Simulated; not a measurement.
# Simulated STM of CN on 1T-SnS2, other site, part 2 of 2

What would an STM show on CN on 1T-SnS2, other site at several biases?

Plane-wave DFT, PBE-D3(BJ), built-in PAW (the session's first sound run).

So far. Step 2 (Relaxing the slab): The gap is 0.06 eV.

**3. Band densities for the images (continued)**

Band density in the ca plane at fractional y = 0.110, with atoms of S and C and N within 0.2 Å of it.

Ten steps, logarithmic in the rise over the least value, from '0' (0.00 Å⁻³) to '9' (0.50 Å⁻³), each cell a mean:
```
00000000000000000012443100110110000000000000
00000000000000001233455310000000000000000000
00000000000000001354144310000000000000000000
00000000000000001355433210000000000000000000
00000000000000001234321100011100000000000000
00000000000000000111110000122210000000000000
00000000000000000000000000123221000000000000
00000000000000000112110000122210000000000000
00000000000000001234421100011100000000000000
00000000000000001355433210000000000000000000
00000000000000001344144310000000000000000000
00000000000000001233455310000000000000000000
00000000000000000012343100111110000000000000
00000000000000000001111001112321000000000000
00000000000000000000000001123432000000000000
00000000000000000000110000123321122321000000
00000000000000000012321000011234456664200000
00000000000000000023332100001367778996310000
00000000000000000011022100001479878996310000
00000000000000000023332100001357778986210000
00000000000000000012221000011223456654200000
00000000000000000000100000123321112221000000
00000000000000000000000001123432000000000000
00000000000000000001111001112221000000000000
```
Columns run along c (16.0 Å, from fractional 0.05 to 0.75 of the cell), rows up along a (11.1 Å). Atoms in or near the plane, at fractional coordinates: S at (0.37, 0.22), S at (0.37, 0.55), S at (0.37, 0.89), C at (0.56, 0.22), N at (0.61, 0.22).

Band density in the ca plane at fractional y = 0.110, with atoms of S and C and N within 0.2 Å of it.

Ten steps, logarithmic in the rise over the least value, from '0' (0.0 Å⁻³) to '9' (1.1 Å⁻³), each cell a mean:
```
00000000000123566653212232210000000000000000
00000000000135776765210111100000000000000000
00000000000136773775310011000000000000000000
00000000000135676765211111100000000000000000
00000000000023456553112333210000000000000000
00000000000011233321134444321000000000000000
00000000000000111111234554421000000000000000
00000000000011233331134444321000000000000000
00000000000123556653112332210000000000000000
00000000000135776775200111100000000000000000
00000000000136773775310011000000000000000000
00000000000135776764210111100000000000000000
00000000000123556543112333210000000000000000
00000000000011233321124444321000000000000000
00000000000001111111134554321000000000000000
00000000000012233332124443211222210000000000
00000000000123566653212222344555532000000000
00000000000135776775310123577789863100000000
00000000000136773775310024788899974100000000
00000000000135776775310123577789863100000000
00000000000123556653212332334455532000000000
00000000000011233321134444211122110000000000
00000000000001112111134554321000000000000000
00000000000011233321123444321000000000000000
```
Columns run along c (16.0 Å, from fractional 0.12 to 0.81 of the cell), rows up along a (11.1 Å). Atoms in or near the plane, at fractional coordinates: S at (0.37, 0.22), S at (0.37, 0.55), S at (0.37, 0.89), C at (0.56, 0.22), N at (0.61, 0.22).

Over the biases and setpoints the corrugation runs from 1.8 to 2.3 Å.

**4. A changed input**

A run with a changed input: it repeats the earlier run that gave the images with kpoints.mp_grid.grid from [6, 6, 1] to [2, 2, 1]; its output block differs too.

The input, input.yaml:

```yaml
crystal:
  lattice:
    - [11.1, 0.0, 0.0]
    - [-5.55, 9.612881982, 0.0]
    - [0.0, 0.0, 23.0499658408]
  atoms:
    - { symbol: S, position: [0.2222222222, 0.1111111111, 0.368764104] }
    - { symbol: S, position: [0.2235729032, 0.445130971, 0.3679214566] }
    - { symbol: S, position: [0.2235729032, 0.7784419321, 0.3679214566] }
    - { symbol: S, position: [0.5548914012, 0.1097604302, 0.3679214566] }
    - { symbol: S, position: [0.5548914012, 0.445130971, 0.3679214566] }
    - { symbol: S, position: [0.5555555556, 0.7777777778, 0.3683838387] }
    - { symbol: S, position: [0.8882023623, 0.1097604302, 0.3679214566] }
    - { symbol: S, position: [0.8888888889, 0.4444444444, 0.3672461936] }
[... 16 atom lines left out ...]
    - { symbol: S, position: [0.7779556729, 0.2225780125, 0.4954673312] }
    - { symbol: S, position: [0.7779556729, 0.5553776604, 0.4954673312] }
    - { symbol: S, position: [0.777925271, 0.8889626355, 0.4962169292] }
    - { symbol: C, position: [0.2222222222, 0.1111111111, 0.5581020421], spin: 1.0 }
    - { symbol: "N", position: [0.2222222222, 0.1111111111, 0.6090725031] }
magnetization:
  spin_polarized: true
kpoints:
  mp_grid: { grid: [2, 2, 1] }
hamiltonian:
  xc: pbe
  dispersion: d3bj
scf:
  occupations: { method: fermi_dirac, width: 0.05 }
  convergence: { dr2_threshold: 1.0e-09 }
  n_extra_bands: 40
efield:
  axis: 3
  dipole_correction: true
  ramp_position: 0.97
  ramp_width: 0.06
output:
  band_densities: [{ e_range: [-2.0, 0] }, { e_range: [0, 2.0] }]
  write_potential: true
  write_density: true
  volumetric_format: npy
```

The run is started by

```
$ dft run input.yaml --threads 4 --pin off --max-ram 12288MiB --backend cpu --events-out ev --progress --plain --runs-dir out
```

The job ended after 36 s (4 threads of AMD EPYC 9R14 (Zen 4), shared host; peak memory 6.8 GiB; 2.1 min of CPU time).

| quantity | this run | earlier run | difference |
| --- | --- | --- | --- |
| dipole along the normal (e·Å) | -0.4856 | -0.4846 | -0.0010 |
| total moment (μB) | 0.7116 | 0.9004 | -0.19 |
| decay constant at -2 V (Å⁻¹) | 1.596 | 1.596 | -7.0e-5 |
| corrugation at -2 V, setpoint from 3.5 Å (Å) | 2.233 | 2.157 | 0.076 |
| corrugation at -2 V, setpoint from 3.5 Å, polarised tip (Å) | 2.246 | 2.172 | 0.073 |
| decay constant at +2 V (Å⁻¹) | 1.381 | 1.376 | 0.0050 |
| corrugation at +2 V, setpoint from 3.5 Å (Å) | 1.989 | 2.063 | -0.074 |

What moves beyond 0.01 in its unit (for the dipole 0.5 % and 5e-5 e·Å, for corrugations under 0.1 Å a tenth of their size): total moment (-0.189 μB), corrugation at -2 V, setpoint from 3.5 Å (+0.0759 Å), corrugation at +2 V, setpoint from 3.5 Å (-0.0744 Å) and corrugation at -2 V, setpoint from 3.5 Å, polarised tip (+0.0735 Å).

The change shows in the results, which are not taken further.

**5. Varying the input**

This step: plane-wave DFT, PBE-D3(BJ), built-in PAW; Tersoff-Hamann images, but for the change named below.

Another changed input: it repeats the earlier run that gave the images with total_charge to -1 and magnetization from spin_polarized: true removed; its output block differs too.

Changes to input.yaml since step 4:

```diff
@@ -33,8 +33,6 @@
     - { symbol: S, position: [0.777925271, 0.8889626355, 0.4962169292] }
-    - { symbol: C, position: [0.2222222222, 0.1111111111, 0.5581020421], spin: 1.0 }
+    - { symbol: C, position: [0.2222222222, 0.1111111111, 0.5581020421] }
     - { symbol: "N", position: [0.2222222222, 0.1111111111, 0.6090725031] }
-magnetization:
-  spin_polarized: true
 kpoints:
-  mp_grid: { grid: [2, 2, 1] }
+  mp_grid: { grid: [6, 6, 1] }
 hamiltonian:
@@ -56 +54,2 @@
   volumetric_format: npy
+total_charge: -1
```

It took 0.04 s on 4 threads; peak memory 0.042 GiB.

The input was rejected at the start.

The program's message: “Error: efield: with total_charge ≠ 0 without external_charges — the saw-weighted dipole of a charged cell depends on the ramp position (the isolated-slab reference a dipole correction restores does no …”

**6. What came out**

| Property | Result |
| --- | --- |
| filled states, sample bias -2 V, setpoint the mean density at 3.5 Å | corrugation 2.2 Å, highest over N |
| filled states, sample bias -3 V, setpoint the mean density at 3.5 Å | corrugation 2.3 Å, highest over N |
| empty states, sample bias +2 V, setpoint the mean density at 3.5 Å | corrugation 2.1 Å, highest over N |
| empty states, sample bias +3 V, setpoint the mean density at 3.5 Å | corrugation 1.8 Å, highest over N |

What this shows: The bright spots lie over N in the filled states and over N in the empty states, with corrugations from 1.8 to 2.3 Å. Between 3 and 5 Å the density falls as exp(−2κz) with κ from 1.33 to 1.63 Å⁻¹, so the current drops by a factor of 14 to 26 per ångström. A spin-polarised tip changes the corrugation; over all biases run the largest change is from 2.1 to 1.9 Å. Biases count from the Fermi level of the run, which lies in the gap, so windows that don't reach a band edge give no image. The Tersoff-Hamann model takes an s-wave tip and leaves out forces between tip and sample. The in-plane cell was held at the value typed in, not relaxed, and the relaxation gained so much energy that the layers are far from their start; the cell may be too small for them. The magnetic order is the one reached from the typed start; other orders were not compared. Spin-orbit coupling is left out, which matters for the bands of elements this heavy.

[Logs are printed without paths, hosts, clocks, repeated set-up lines and the standing remarks that a program may print on its own settings, such as how far it seeks lower states.]

[Hosts, paths, dates, database ids (printed as entryN), source tags and the programs' standing remarks are cut or masked in the printed files.]
